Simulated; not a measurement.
# What other settings do to the phonons of NaF(001) slab, 2 layers

Which inputs matter for the phonons of NaF(001) slab, 2 layers, and which break the run?

Program: an electronic-structure code. Level of theory: DFT PBEsol, scalar-relativistic, plane waves, PAW; PAW set soft_1. Results are calculated unless marked as measured.

## Step 1: Set-up

The cell holds 4 atoms: 2 F and 2 Na. Its edges and angles: a = 3.192 Å, b = 3.192 Å, c = 28.430 Å, α = 90.0°, β = 90.0°, γ = 90.0°. Vacuum lies along c.

## Step 2: Zone-centre response

The cell comes from relaxations at this level that are not shown. The zone centre comes first: it holds the modes that light can see, as far as symmetry allows. The response to a homogeneous field gives the Born charges and the dielectric tensor.

Contents of input.yaml:

```yaml
crystal:
  lattice:
    - [2.257126098, 2.257126098, 0.0]
    - [-2.257126098, 2.257126098, 0.0]
    - [0.0, 0.0, 28.42996954]
  atoms:
    - { symbol: F, position: [0.5, 0.5, 0.227931152] }
    - { symbol: F, position: [0.0, 0.0, 0.3107609482] }
    - { symbol: Na, position: [0.0, 0.0, 0.228842049] }
    - { symbol: Na, position: [0.5, 0.5, 0.3098500512] }
  periodic: [true, true, false]
kpoints:
  mp_grid: { grid: [8, 8, 1] }
hamiltonian:
  xc: pbesol
  pseudopotentials: { kind: paw, paw: { folder: soft_1 }, xc_functional: pbe }
scf:
  occupations: { method: fixed }
output:
  eigenvalues: true
phonons:
  method: dfpt
  dielectric: true
```

Launch:

```sh
> dft run input.yaml --threads 8 --pin off --max-ram 16384MiB --backend cpu --events-out ev --progress --plain --runs-dir out
```

Numbers of over 12 decimals in the logs are rounded to 6 here.

Log:

```text
Warning: phonons.dielectric: true without phonons.rigid_motions: the static dielectric tensor ε⁰ will be withheld (ε∞, Z* and the rows of modes are given); for a crystal or a slab, whose only rigid motions are the translations, set phonons.rigid_motions: translations
Warning: crystal.symmetry: narrowed to the stabiliser of the run's FFT grids — unitary ops 16 → 8. A phonons.method: dfpt run fills in the rows of the dynamical matrix that it does not solve by its symmetry operations, which is exact only for operations that map its FFT grids onto themselves: filled in by any other, the frequencies could depend on the order in which like atoms are typed, or, by more than the grids' own error, on where the crystal sits among the grids' points. Excluded: 8 operations. The run can therefore solve more perturbations, solve them on more k-points, or both, and cost more. [rest of the remark cut]
Engine: dft, aarch64-unknown-linux-gnu
Pseudopotentials: kind: paw
Pseudopotential: F, paw, valence charge 7, recommended cutoff 420 eV (normal), soft_1/F.paw
Pseudopotential: Na, paw, valence charge 9, recommended cutoff 420 eV (normal), soft_1/Na.paw
Functional definition: PBEsol
  exchange = pbesol_x
  correlation = pbesol_c
Crystal: 4 atoms, lattice volume = 289.680 Å³
Basis set: ecut = 420 eV, 5695 PW (Γ), exchange–correlation on 48×48×384 points (8 copies of the dense FFT grid, shifted against one another)
Bands: 20, of which v1, the nominal top of the filled ones, is band 16 counted from 1 (15 counted from 0)
Symmetry: 16 space group operations
k-points: 21 of 64 (irreducible under 2 space group operations, time reversal used)
Non-local potential: F, projectors of the file, l = 0: 2, l = 1: 2, l = 2: 1
Non-local potential: Na, projectors of the file, l = 0: 3, l = 1: 2, l = 2: 1
PAW form: soft (Blöchl's): semilocal exchange-correlation on the pseudo side does not see the compensation charge
PAW frozen core: F, regenerated for the run's functional, and the local potential with it (the file was generated under x = pbe(κ = 0.804, μ = 0.219515), c = pbe(β = 0.066725))
PAW frozen core: Na, regenerated for the run's functional, and the local potential with it (the file was generated under x = pbe(κ = 0.804, μ = 0.219515), c = pbe(β = 0.066725))
PAW one-centre angular grid: F, 110 points (default); XC on 64 Gauss nodes
PAW one-centre angular grid: Na, 110 points (default); XC on 64 Gauss nodes
Initial density: superposition of atomic densities (neutral atoms: chi_scale 0, normalization atom)
Initial wavefunctions: pseudopotential atomic-orbital guess
Functional: x = pbesol(κ = 0.804, μ = 0.123457), c = pbesol(β = 0.046)
SCF iter   1: F=—  HF=-4559.883337 eV  |F-HF|=—  |Δ(HF+E_count)|=         —  Δρ=4.51e-2  dr2=6.82e0  ethr=3.10e-3  ⟨swp⟩=6.0  Hψ=1932  notcnv=0  defer=41
preconditioner: auto → none  [insulator: Δε(μ)=9.002 eV  Ē_g=22.508 eV  n_scr=16 (ndim 8)  ℏωp=11.5 eV  f_vac=0.749  ε∞_Penn≈1.3]
SCF iter   2: F=—  HF=-4557.891118 eV  |F-HF|=—  |Δ(HF+E_count)|=    1.99e0  Δρ=3.43e-2  dr2=1.48e0  ethr=3.10e-3  ⟨swp⟩=4.0  Hψ=1164  notcnv=0  defer=37
SCF iter   3: F=—  HF=-4557.514720 eV  |F-HF|=—  |Δ(HF+E_count)|=   3.76e-1  Δρ=6.13e-3  dr2=1.45e-1  ethr=3.10e-3  ⟨swp⟩=2.1  Hψ=746  notcnv=0  defer=36
SCF iter   4: F=—  HF=-4557.489437 eV  |F-HF|=—  |Δ(HF+E_count)|=   2.53e-2  Δρ=2.04e-3  dr2=6.08e-3  ethr=4.54e-4  ⟨swp⟩=3.0  Hψ=765  notcnv=0  defer=42
SCF iter   5: F=—  HF=-4557.488474 eV  |F-HF|=—  |Δ(HF+E_count)|=   9.63e-4  Δρ=1.75e-4  dr2=7.20e-5  ethr=1.90e-5  ⟨swp⟩=3.5  Hψ=941  notcnv=0  defer=42
SCF iter   6: F=—  HF=-4557.488512 eV  |F-HF|=—  |Δ(HF+E_count)|=   3.87e-5  Δρ=4.90e-5  dr2=4.08e-6  ethr=2.25e-7  ⟨swp⟩=3.0  Hψ=799  notcnv=0  defer=42
SCF iter   7: F=—  HF=-4557.488512 eV  |F-HF|=—  |Δ(HF+E_count)|=   2.09e-7  Δρ=1.22e-5  dr2=2.77e-7  ethr=1.27e-8  ⟨swp⟩=2.0  Hψ=699  notcnv=0  defer=42
SCF iter   8: F=—  HF=-4557.488591 eV  |F-HF|=—  |Δ(HF+E_count)|=   7.87e-5  Δρ=1.49e-6  dr2=6.21e-9  ethr=8.64e-10  ⟨swp⟩=3.2  Hψ=774  notcnv=0  defer=42
SCF iter   9: F=—  HF=-4557.488591 eV  |F-HF|=—  |Δ(HF+E_count)|=   2.27e-9  Δρ=2.66e-7  dr2=2.42e-10  ethr=1.94e-11  ⟨swp⟩=2.8  Hψ=658  notcnv=0  defer=42
SCF iter  10: F=-4557.488591 eV  HF=-4557.488591 eV  |F-HF|=2.55e-11  |Δ(HF+E_count)|=  2.73e-12  Δρ=6.06e-8  dr2=1.19e-11  ethr=1.00e-12  ⟨swp⟩=15.2  Hψ=3236  notcnv=0
SCF 1 converged in 10 iterations: F = -4557.488591 eV  dr2 = 1.19e-11
  greatest PAW one-centre occupation: 0.999 electrons in one spin orbital (limit 2), on the Na atom at site 3 (counted from 0), in its partial waves of l = 0
DFPT response loops at Γ: preconditioner auto → none (the input reference at scf.mixing.eps_inf says where Resta's filter doesn't serve); β = 0.50; Broyden in place of MSR1
SCF converged after 10 iterations
Free energy (F): -4557.488591 eV
Harris-Foulkes:  -4557.488591 eV  (|F-HF|=2.55e-11)
Internal energy: -4557.488591 eV  (E = F + TS)
E sigma→0 (E₀):  -4557.488591 eV
Fermi energy:    -6.831159 eV
--- Per-component energies (eV) ---
  E_band       = -716.256493
  E_kinetic    = 623.900558
  E_local      = -55658.645631  (includes V_loc(G=0)·N_el)
  E_nonlocal   = 732.753481
  E_hartree    = 27109.084006
  E_xc         = -226.592188
  E_vxc        = -292.623965  (∫ρ·V_xc dr)
  E_paw        = -962.765832  (= ΣΔE_a)
  E_vpaw       = -339.810848  (= ΣTr[D̂ρ^β])
  E_aug_tail   = 0.001439  (compensation charges beyond the density's cutoff)
  E_ewald      = 23824.581304
  E_core_change = 0.194273  (= ΣΔE_core)
  E_smearing   = -0.000000  (= −TS)
  E_closure    = 0.000000  (closes the sum)
  Σ components = -4557.488591   (vs F -4557.488591, Δ=0.00e0)
--- Band table (eV; the first three rows and the last of 21) ---
  k-point 0: bands = [... 12 lower, -7.0251, -7.0251, -6.8312, -6.8312, -1.0622 (-1.0623°), -0.5779 (-0.5789°), 0.3104, 0.4726]
  k-point 1: bands = [... 12 lower, -7.0268, -7.0102, -6.9972, -6.8477, -0.7693 (-0.7694°), -0.3561 (-0.3571°), 0.5551, 0.7020]
  k-point 2: bands = [... 12 lower, -7.2961, -7.0277, -6.9959, -6.8907, 0.0265 (0.0263°), 0.2998 (0.2990°), 1.2754, 1.3867]
  k-point 20: bands = [... 12 lower, -7.4502, -7.4502, -7.0802, -7.0802, 5.7327, 5.7327, 6.1103, 6.1103]
  ° read free of the cell's end (the report's vacuum.weakly_bound_levels)
--- Phonons (Γ-DFPT): 8 representative perturbations + reference, on 21 of 64 k-points (Σ response iterations 30) ---
  ASR residual: 3.449e-3 → 0.000e0 eV/Å²; symmetrization residual: 4.339e-6 eV/Å²
  The last average, over the group as it would stand without the narrowing to the FFT grids, took up to 4.002e-5 eV/Å² of the zone centre's force constants
  ASR residual per site (eV/Å²): 1.27e-3 1.46e-3 3.45e-3 3.28e-3
  Γ frequencies (cm⁻¹): 0.00 0.00 0.00 102.48 102.48 185.81 266.83 285.08 285.08 290.97 290.97 335.56
  ε∞ (high-frequency dielectric tensor):
        1.156805     0.000000     0.000000
        0.000000     1.156805     0.000000
        0.000000     0.000000     1.089125
  α∞ (the layer's polarisability for a field applied outside it; Å, Gaussian; ε∞ is over the cell's 28.430 Å):
        0.354752     0.000000     0.000000
        0.000000     0.354752     0.000000
        0.000000     0.000000     0.201635
  ε⁰ (static dielectric tensor): not given — the deck does not say what the cell's rigid motions are, and on a molecule in a box or a wire the rigid rotations would enter the sum over the modes at Γ. For a crystal or a slab, whose only rigid motions are the translations, set phonons.rigid_motions: translations.
  Born effective charges Z* (e; rows j = field, columns β = displacement):
    site 0:
        -1.02021   -0.00000    0.00000
         0.00000   -1.02021    0.00000
        -0.00000    0.00000   -0.52677
    site 1:
        -1.02021   -0.00000    0.00000
         0.00000   -1.02021    0.00000
         0.00000   -0.00000   -0.52677
    site 2:
         1.02021    0.00000    0.00000
        -0.00000    1.02021    0.00000
         0.00000    0.00000    0.52677
    site 3:
         1.02021    0.00000    0.00000
        -0.00000    1.02021    0.00000
         0.00000    0.00000    0.52677
  Z* charge neutrality: 7.494e-5 e pre-enforcement
  k-mesh period / interband length: 25.5 Å / 0.82 Å = 31.08 at k = (0.0000, 0.0000, 0.0000), direct gap 5.769 eV — 14 or more, which is no proof of convergence; an axis of the mesh has one division: compare the results on two meshes, or along an axis of vacuum in a longer cell
  optical modes at Γ without the LO–TO term, one row a degenerate level:
      ω (cm⁻¹)  modes    IR ((D/Å)²/amu)
        102.48      2             0.0000
        185.81      1             0.0000
        266.83      1             0.0000
        285.08      2             9.2337
        290.97      2             0.0000
        335.56      1             1.2308
```

The job ended after 16 s (8 threads of Arm Neoverse V2, shared host; peak memory 1 GiB).

Numbers from this step:

| Quantity | Value |
| --- | --- |
| gap on the k-mesh | 5.769 eV |
| sum-rule residual before enforcement | 0.003449 eV/Å² |
| miss of the charge sum rule | 7.49e-5 e |
| point group | 4/mmm |
| area per atom | 2.547 Å² |
| highest optical mode at the zone centre (no LO-TO term) | 335.6 cm⁻¹ |
| lowest optical zone-centre mode | 102.5 cm⁻¹ |
| largest Born charge (third of the trace) | -0.8557 e |

Without the LO-TO term. Patterns of degenerate modes are one choice out of their space. Modes at Γ, with each element's share of the kinetic energy:

```
mode  frequency (cm⁻¹)  symmetry  F %  Na %
   1               0.0  acoustic   45    55
   2               0.0  acoustic   45    55
   3               0.0  acoustic   45    55
   4             102.5        Eg   44    56
   5             102.5        Eg   44    56
   6             185.8       A1g   37    63
   7             266.8       A1g   63    37
   8             285.1        Eu   55    45
   9             285.1        Eu   55    45
  10             291.0        Eg   56    44
  11             291.0        Eg   56    44
  12             335.6       A2u   55    45
```

Displacements in mode 4 (102.5 cm⁻¹), the largest set to 1:
```
F1  -0.97  0.00  0.00
F2   0.97  0.00  0.00
Na3 -1.00  0.00  0.00
Na4  1.00  0.00  0.00
```

Displacements in mode 12 (335.6 cm⁻¹), the largest set to 1:
```
F1   0.00  0.00  1.00
F2   0.00  0.00  1.00
Na3  0.00  0.00 -0.83
Na4  0.00  0.00 -0.83
```

Before it was imposed, the acoustic sum rule was missed by 0.0034 eV/Å² and the charge sum rule by 7.5e-5 e. Small misses are needed for a sound result but don't prove that mesh and cutoff are converged. The lowest optical mode is real, 102 cm⁻¹.

## Step 3: Phonons on a q mesh

Stability and thermal properties need the whole zone. Linear response on a 4×4×1 q mesh gives force constants as far as a supercell of that size would.

input.yaml, as its differences from that of step 2:

```diff
@@ -22,2 +22,7 @@
   method: dfpt
-  dielectric: true
+  dielectric: false
+  qmesh: [4, 4, 1]
+  temperatures: { t_max: 1000, t_step: 50 }
+  qpath:
+    path: [[0.0, 0.0, 0.0], [0.0, 0.5, 0.0], [0.5, 0.5, 0.0], [0.0, 0.0, 0.0]]
+    npoints: 10
```

Log:

```text
[...]
Crystal: 4 atoms, lattice volume = 289.680 Å³
Basis set: ecut = 420 eV, 5695 PW (Γ), exchange–correlation on 48×48×384 points (8 copies of the dense FFT grid, shifted against one another)
Bands: 20, of which v1, the nominal top of the filled ones, is band 16 counted from 1 (15 counted from 0)
Symmetry: 16 space group operations
k-points: 15 of 64 (irreducible under 8 space group operations)
[...]
SCF iter   1: F=—  HF=-4559.883897 eV  |F-HF|=—  |Δ(HF+E_count)|=         —  Δρ=4.50e-2  dr2=6.81e0  ethr=3.10e-3  ⟨swp⟩=6.1  Hψ=1369  notcnv=0  defer=29
[...]
SCF iter  11: F=-4557.488591 eV  HF=-4557.488591 eV  |F-HF|=3.64e-11  |Δ(HF+E_count)|=  4.27e-11  Δρ=7.40e-9  dr2=1.42e-13  ethr=1.00e-12  ⟨swp⟩=14.7  Hψ=2166  notcnv=0
SCF 1 converged in 11 iterations: F = -4557.488591 eV  dr2 = 1.42e-13
[...]
NSCF: frozen V_eff on 15 k-points
[...]
DFPT response loops at q = (0, 0, 0) (fractional): preconditioner auto → none (the input reference at scf.mixing.eps_inf says where Resta's filter doesn't serve); β = 0.50; Broyden in place of MSR1
[...]
SCF converged after 11 iterations
Free energy (F): -4557.488591 eV
[...]
Internal energy: -4557.488591 eV  (E = F + TS)
E sigma→0 (E₀):  -4557.488591 eV
Fermi energy:    -6.831168 eV
[...]
--- Band table (eV; the first three rows and the last of 15) ---
  k-point 0: bands = [... 12 lower, -7.0251, -7.0251, -6.8312, -6.8312, -1.0622 (-1.0623°), -0.5779 (-0.5789°), 0.3104, 0.4726]
  k-point 1: bands = [... 12 lower, -7.0268, -7.0102, -6.9972, -6.8477, -0.7693 (-0.7694°), -0.3561 (-0.3571°), 0.5551, 0.7020]
  k-point 2: bands = [... 12 lower, -7.2961, -7.0277, -6.9959, -6.8907, 0.0265 (0.0263°), 0.2998 (0.2990°), 1.2754, 1.3867]
  k-point 14: bands = [... 12 lower, -7.4503, -7.4503, -7.0803, -7.0803, 5.7327, 5.7327, 6.1103, 6.1103]
  ° read free of the cell's end (the report's vacuum.weakly_bound_levels)
--- Phonons (Γ-DFPT): 8 representative perturbations + reference (Σ response iterations 32) ---
  ASR residual: 3.420e-3 → 0.000e0 eV/Å²; symmetrization residual: 8.505e-6 eV/Å²
[...]
ASR residual per site (eV/Å²): 1.18e-3 1.37e-3 3.42e-3 3.25e-3
[...]
--- Phonons (arbitrary-q DFPT): 6 irreducible q on the 4×4×1 mesh ---
  q = [0.0000, 0.0000, 0.0000] (star 1, of the zone-centre solve; hermiticity 4.06e-6, symmetrization 1.19e-12, taken by the last average 9.49e-6): -0.00 -0.00 -0.00 102.48 102.48 185.81 266.82 285.08 285.08 290.97 290.97 335.56
  q = [0.0000, 0.2500, 0.0000] (star 4, 8 solved perturbations in 416 linear systems a pass and spin channel, the states on 64 of 64 k-point pairs; hermiticity 1.82e-6, symmetrization 4.63e-10, taken by the last average 6.51e-6): 54.33 107.19 140.21 151.30 190.77 199.88 216.42 218.30 264.82 267.92 329.67 378.47
[...]
q = [0.2500, 0.2500, 0.0000] (star 4, 12 solved perturbations on 36 of 64 k-point pairs; hermiticity 2.57e-6, symmetrization 2.68e-10, taken by the last average 5.37e-6): 71.58 123.12 171.83 181.70 183.78 188.79 225.47 233.77 287.71 295.48 302.65 334.55
[...]
sum rule: each row above includes the acoustic sum rule's correction from the zone centre's row sums; it moved no ω² by more than (6.36 cm⁻¹)²
  mesh force constants: q→R imaginary residual 1.37e-18; ASR residual 3.420e-3 → 0.000e0 eV/Å²; symmetrization residual 8.882e-16 eV/Å²
  interpolated dispersion: 31 rows × 12 modes
  density of states and harmonic sums: on the 20×20×1 q-mesh, interpolated from the force constants of a 4×4×1 supercell (no non-analytic term)
  largest difference from the sums on the solved wave vectors: F 4.73e-2 eV, S 6.11e-5 and C_V 1.38e-5 eV/K
  zero-point energy: 0.159868 eV/cell   skipped modes (ω ≤ 0): 5, of them read as no rigid motion or as one in doubt: 2 (2.000e-2 modes/cell left out, lowest -8.67 cm⁻¹)   left out of the sums: 2.29e-3 of the cell's modes: C_V's classical limit lies that fraction below 3 k_B per atom; for a crystal, a wire or a layer, F and S can be off by more, and a phonons.interpolated_qmesh denser along its periods is the remedy for the sampling
```

Elapsed: 2 min, on 8 threads; peak memory 1.4 GiB.

Numbers from this step:

```
sum-rule residual before enforcement                    : 0.003420 eV/Å²
lowest frequency on the path                            : -8.667 cm⁻¹
highest frequency on the path or at a solved wavevector : 384.7 cm⁻¹
lowest mode on the q mesh (acoustic modes at Γ apart)   : 54.33 cm⁻¹
```

Frequencies (cm⁻¹) solved at each irreducible wavevector; negative means imaginary. Frequencies by wavevector, by row:

```
q in reciprocal lattice units  star  mode 1  mode 2  mode 3  mode 4  mode 10  mode 11  mode 12
                        0 0 0     1       0       0       0   102.5      291      291    335.6
                     0 0.25 0     4    54.3   107.2   140.2   151.3    267.9    329.7    378.5
                     0 -0.5 0     2   133.7   133.7     179     179      282    322.3    322.3
                  0.25 0.25 0     4    71.6   123.1   171.8   181.7    295.5    302.6    334.6
                  0.25 -0.5 0     4   120.8   120.8   165.2   165.2    288.5    306.9    306.9
                  -0.5 -0.5 0     1   109.1   109.1   173.7   173.7    305.6    314.3    314.3
```

Symmetry leaves 6 wavevectors to solve. The lowest mode among them, the acoustic zeros apart, lies at q = (0, 0.25, 0) and is real, 54.3 cm⁻¹. Between them the interpolated path dips to 9i cm⁻¹.

## Step 4: Test: a larger cell

The change under test: a larger cell. A larger cell should soften most modes. Against the base run the input also has a 2×2×1 q mesh and a cap on SCF iterations.

input.yaml, the sections that differ from step 3:

```yaml
crystal:
  lattice:
    - [2.3925536638, 2.3925536638, 0.0]
    - [-2.3925536638, 2.3925536638, 0.0]
    - [0.0, 0.0, 30.1357677124]
  atoms:
    - { symbol: F, position: [0.5, 0.5, 0.227931152] }
    - { symbol: F, position: [0.0, 0.0, 0.3107609482] }
    - { symbol: Na, position: [0.0, 0.0, 0.228842049] }
    - { symbol: Na, position: [0.5, 0.5, 0.3098500512] }
  periodic: [true, true, false]
scf:
  occupations: { method: fixed }
  max_iter: 90
phonons:
  method: dfpt
  dielectric: false
  qmesh: [2, 2, 1]
  temperatures: { t_max: 1000, t_step: 50 }
  qpath:
    path: [[0.0, 0.0, 0.0], [0.0, 0.5, 0.0], [0.5, 0.5, 0.0], [0.0, 0.0, 0.0]]
    npoints: 10
# kpoints, hamiltonian, output: as in step 3
```

Log:

```text
[...]
Crystal: 4 atoms, lattice volume = 345.013 Å³
Basis set: ecut = 420 eV, 6725 PW (Γ), exchange–correlation on 48×48×432 points (8 copies of the dense FFT grid, shifted against one another)
Bands: 20, of which v1, the nominal top of the filled ones, is band 16 counted from 1 (15 counted from 0)
Symmetry: 16 space group operations
k-points: 15 of 64 (irreducible under 8 space group operations)
[...]
SCF iter   1: F=—  HF=-4559.676353 eV  |F-HF|=—  |Δ(HF+E_count)|=         —  Δρ=4.15e-2  dr2=7.02e0  ethr=3.10e-3  ⟨swp⟩=5.8  Hψ=1303  notcnv=0  defer=28
[...]
SCF iter  10: F=-4557.298883 eV  HF=-4557.298883 eV  |F-HF|=2.55e-11  |Δ(HF+E_count)|=  1.09e-11  Δρ=1.33e-8  dr2=3.45e-13  ethr=1.00e-12  ⟨swp⟩=14.7  Hψ=2254  notcnv=0
SCF 1 converged in 10 iterations: F = -4557.298883 eV  dr2 = 3.45e-13
[...]
SCF converged after 10 iterations
Free energy (F): -4557.298883 eV
[...]
Internal energy: -4557.298883 eV  (E = F + TS)
E sigma→0 (E₀):  -4557.298883 eV
Fermi energy:    -6.744090 eV
[...]
--- Band table (eV; the first three rows and the last of 15) ---
  k-point 0: bands = [... 12 lower, -6.9012, -6.9012, -6.7441, -6.7441, -1.3373 (-1.3373°), -0.6714 (-0.6717°), 0.1849, 0.3721]
  k-point 1: bands = [... 12 lower, -6.8984, -6.8806, -6.8329, -6.7532, -1.0566 (-1.0566°), -0.4691 (-0.4694°), 0.3998, 0.5780]
  k-point 2: bands = [... 12 lower, -7.0828, -6.8889, -6.8220, -6.7776, -0.2991 (-0.2991°), 0.1251 (0.1248°), 1.0360, 1.1920]
  k-point 14: bands = [... 12 lower, -7.2454, -7.2454, -6.8951, -6.8951, 4.7339, 4.7339, 5.2993, 5.2993]
  ° read free of the cell's end (the report's vacuum.weakly_bound_levels)
[...]
ASR residual: 2.236e-3 → 0.000e0 eV/Å²; symmetrization residual: 9.034e-6 eV/Å²
[...]
ASR residual per site (eV/Å²): 3.10e-4 1.11e-3 2.24e-3 5.43e-4
[...]
--- Phonons (arbitrary-q DFPT): 3 irreducible q on the 2×2×1 mesh ---
[...]
interpolated dispersion: 31 rows × 12 modes
[...]
```

It took 51 s on 8 threads; peak memory 1.3 GiB.

The run finished. A setting was moved off its sound value on purpose, so it serves as a test and not as the result.

The fault put into the input: a cell 6 % too long on each side.

## Step 5: Outcome

```json
{
 "highest optical mode at the zone centre (no LO-TO term), base": "336 cm⁻¹",
 "lowest optical zone-centre mode, base": "102 cm⁻¹"
}
```

In words: With a larger cell the modes at Γ move by up to 115.4 cm⁻¹, and the result is not to be trusted. In a sheet or slab the interpolated bending branch near Γ is rough, since the rotational sum rule isn't imposed. The interpolation holds no dipole term, so the longitudinal optical branches lack the steep rise from Γ that a polar sheet shows. Dielectric tensors refer to the cell with its vacuum. The PAW files were made for PBE and serve the other functionals too. The starting cell was built on a prototype and not taken from a measurement. These are harmonic frequencies at zero temperature: anharmonic shifts, linewidths and thermal expansion are left out.

[Logs are printed without paths, hosts, clocks, repeated set-up lines and the standing remarks that a program may print on its own settings, such as how far it seeks lower states.]

[Hosts, paths, dates, database ids (printed as entryN), source tags and the programs' standing remarks are cut or masked in the printed files.]
